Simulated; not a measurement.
# How fast states decay through HfTiS6, part 3 of 3

A new crystal, HfTiS6: structure, gap and complex bands. It is built by putting Ti for Zr in the HfZrS6 structure of space group Pm, with the volume rescaled by atomic radii. The parent structure comes from the Materials Project.

PBE DFT, plane waves, PAW files (the session's first sound run).

So far, gap on the k-mesh (eV): step 3 (band edges, PBE) 0.566; step 4 (complex bands, plane (001), PBE) 0.566; step 6 (PBEsol) 0.492.

The structure was built from a prototype and need not be the compound's stable phase.

**7. Complex bands at another level**

This step: PBEsol DFT, plane waves, PAW files; complex bands by layer matching along the plane's normal.

The complex bands at that level, over its own gap, at (0, 0) and (0.5, 0).

File input.yaml:

```yaml
crystal:
  lattice:
    - [5.107974103, 0.0, 0.0]
    - [0.0, 3.526523343, 0.0]
    - [-1.02859526, 0.0, 9.663833003]
  atoms:
    - { symbol: Ti, position: [0.2787343322, 0.0, 0.6424024608] }
    - { symbol: Hf, position: [0.7219081578, 0.5, 0.3611288015] }
    - { symbol: S, position: [0.5096796106, 0.5, 0.7953637426] }
    - { symbol: S, position: [0.4838676032, 0.0, 0.1964448924] }
    - { symbol: S, position: [0.108754684, 0.5, 0.7948686712] }
    - { symbol: S, position: [0.894667939, 0.0, 0.1970559827] }
    - { symbol: S, position: [0.2416446979, 0.5, 0.458840294] }
    - { symbol: S, position: [0.7607439854, 0.0, 0.5538941647] }
kpoints:
  mp_grid: { grid: [6, 6, 4] }
scf:
  occupations: { method: fixed }
hamiltonian:
  xc: pbesol
output:
  eigenvalues: true
  transmission:
    leads: [[0, 0]]
    kpoints: [[0.0, 0.0], [0.5, 0.0]]
    e_range: [-1.0, 1.49]
    de: 0.06
```

On the command line:

```
$ dft run input.yaml --threads 2 --pin off --max-ram 4096MiB --backend cpu --events-out ev --progress --plain --runs-dir out
```

Numbers of over 12 decimals in the logs are rounded to 6 here.

What it wrote:

```text
[...]
Crystal: 8 atoms, lattice volume = 174.078 Å³
Basis set: ecut = 420 eV, 3401 PW (Γ)
Bands: 45, of which v1, the nominal top of the filled ones, is band 37 counted from 1 (36 counted from 0)
Symmetry: 2 space group operations
[...]
k-points: 56 of 144 (time reversal used)
[...]
SCF iter   1: F=—  HF=-23390.370423 eV  |F-HF|=—  |Δ(HF+E_count)|=         —  Δρ=6.16e-3  dr2=2.02e-1  ethr=1.77e-3  ⟨swp⟩=5.0  Hψ=8772  notcnv=0  defer=305
[...]
SCF iter  10: F=-23390.343746 eV  HF=-23390.343746 eV  |F-HF|=1.03e-8  |Δ(HF+E_count)|=   1.86e-7  Δρ=3.33e-6  dr2=3.72e-8  ethr=1.35e-10  ⟨swp⟩=10.9  Hψ=9527  notcnv=0
SCF 1 converged in 10 iterations: F = -23390.343746 eV  dr2 = 3.72e-8
[...]
transmission: 13 of 26 steps passed
transmission: 26 of 26 steps passed
SCF converged after 10 iterations
Free energy (F): -23390.343746 eV
[...]
Internal energy: -23390.343746 eV  (E = F + TS)
E sigma→0 (E₀):  -23390.343746 eV
Fermi energy:    7.038220 eV
[...]
--- Band table (eV; the first three rows and the last of 56) ---
  k-point 0: bands = [... 33 lower, 6.3627, 6.7570, 6.8657, 7.0382, 7.5932, 8.2387, 9.2596, 9.3237, ... 4 higher]
  k-point 1: bands = [... 33 lower, 6.3946, 6.7560, 6.8586, 7.0287, 7.5576, 8.2803, 9.2629, 9.3220, ... 4 higher]
  k-point 2: bands = [... 33 lower, 6.4366, 6.7549, 6.8516, 7.0194, 7.5298, 8.3147, 9.2657, 9.3206, ... 4 higher]
  k-point 55: bands = [... 33 lower, 5.2440, 5.4221, 5.7243, 5.8131, 8.4528, 8.4787, 8.6807, 8.9879, ... 4 higher]
--- Transmission ---
  basis      : 159 plane waves across, 13 finite elements along
  points     : 2, as listed
[...]
crystal 0  : S6Hf1Ti1, at the sites [0, 0], period 9.6638 Å: whole cells are its period
[...]
channels       : 0.000000e0 a spin
[...]
slowest decay  : 0.3429 /Å at (0.5000, 0.0000)
```

Wall time 40 s (2 threads of Arm Neoverse V2, shared host); peak memory 0.58 GiB; 71 s of CPU time.

This step gave:

- level to which the leads are filled: 0.2458 eV from the Fermi level
- decay constant at the filling level, zone centre: 0.3640 Å⁻¹
- decay constant at the filling level, slowest listed point: 0.3429 Å⁻¹

K parallel (0, 0); values up to 1.5 1/Å, a degenerate pair printed once or twice; energies at which all values exceed this have no row. Im kz of the slowest decaying states against energy, zero at the highest filled level on the SCF mesh:

```
energy (eV)  decay 1 (Å⁻¹)  decay 2 (Å⁻¹)  decay 3 (Å⁻¹)  decay 4 (Å⁻¹)
     -1.000         0.0796          0.255          0.539          0.839
     -0.820         0.0995          0.298          0.526          0.697
     -0.640          0.301          0.438          0.548          0.869
     -0.460          0.239          0.307          0.439          0.598
     -0.280          0.154          0.292          0.319          0.371
     -0.100          0.267          0.317          0.322          0.661
      0.020          0.178          0.324          0.417          0.724
      0.080          0.274          0.344          0.444          0.741
      0.200          0.355          0.364          0.483          0.714
      0.380          0.342          0.489          0.521          0.665
      0.560         0.0508          0.493          0.548          0.648
      0.740          0.203          0.567          0.587          0.632
      0.920          0.214          0.572          0.581          0.595
      1.100          0.171          0.565          0.569          0.591
      1.280         0.0487          0.547          0.554          0.598
      1.460          0.324          0.524          0.530          0.603
```

K parallel (0.5, 0); values up to 1.5 1/Å, a degenerate pair printed once or twice; energies at which all values exceed this have no row. Im kz of the slowest decaying states against energy, zero at the highest filled level on the SCF mesh:

```
energy (eV)  decay 1 (Å⁻¹)  decay 2 (Å⁻¹)  decay 3 (Å⁻¹)  decay 4 (Å⁻¹)
     -1.000         0.0961          0.486          0.886          0.891
     -0.820          0.043          0.472          0.866          0.880
     -0.640         0.0324          0.116          0.439          0.844
     -0.460          0.192          0.365          0.819          0.854
     -0.280          0.193          0.243          0.788          0.840
     -0.100          0.280          0.405          0.749          0.827
      0.020          0.300          0.452          0.718          0.819
      0.080          0.311          0.469          0.701          0.815
      0.200          0.331          0.495          0.663          0.805
      0.380          0.361          0.394          0.523          0.578
      0.560          0.312          0.456          0.542          0.565
      0.740          0.147          0.186          0.492          0.555
      0.920          0.316          0.458          0.513          0.563
      1.100          0.417          0.506          0.566          0.612
      1.280          0.172          0.358          0.410          0.510
      1.460          0.172          0.380          0.481          0.563
```

At the listed wavevectors the last open channel is at -0.64 eV and the next at +0.50 eV on the grid, wider than the gap, since narrow bands can fall between grid energies. At +0.26 eV, the grid energy nearest the filling level (the middle of the gap on the SCF mesh), the slowest state at the listed wavevectors decays with κ = 0.343 Å⁻¹, its amplitude falling by e over 2.9 Å; the first such run, plane (001), gave 0.340 Å⁻¹.

**8. Outcome**

| Quantity | Value |
| --- | --- |
| band gap | 0.566 eV |
| least decay constant at mid-gap, normal to (001) | 0.340 Å⁻¹ |
| least decay constant on a mesh, normal to (001) | 0.295 Å⁻¹ |
| least decay constant, PBEsol | 0.343 Å⁻¹ |

**Reading.** With PBE, the slowest decay at the wavevectors tried is κ = 0.340 Å⁻¹, normal to (001). Through such a film the transmission near mid-gap falls as exp(−2κd), a factor of ten every 3.4 Å. A free electron under a barrier of half the gap would need a mass of 1.6 mₑ to decay at this rate. The slowest decay isn't at the zone centre. The mesh normal to (001) finds a slower decay than the listed points did, 0.295 Å⁻¹. With PBEsol the gap goes from 0.566 to 0.492 eV and the decay constant, over the first 2 listed wavevectors, from 0.340 to 0.343 Å⁻¹. The compound is made up by substitution; its stability against other phases and against distortions of the cell's symmetry was not tested. A semilocal functional narrows gaps, so real decay constants are likely larger.

[Logs are printed without paths, hosts, clocks, repeated set-up lines and the standing remarks that a program may print on its own settings, such as how far it seeks lower states.]

[Hosts, paths, dates, database ids (printed as entryN), source tags and the programs' standing remarks are cut or masked in the printed files.]

[New means built here by substitution; the compound itself may be known and measured.]
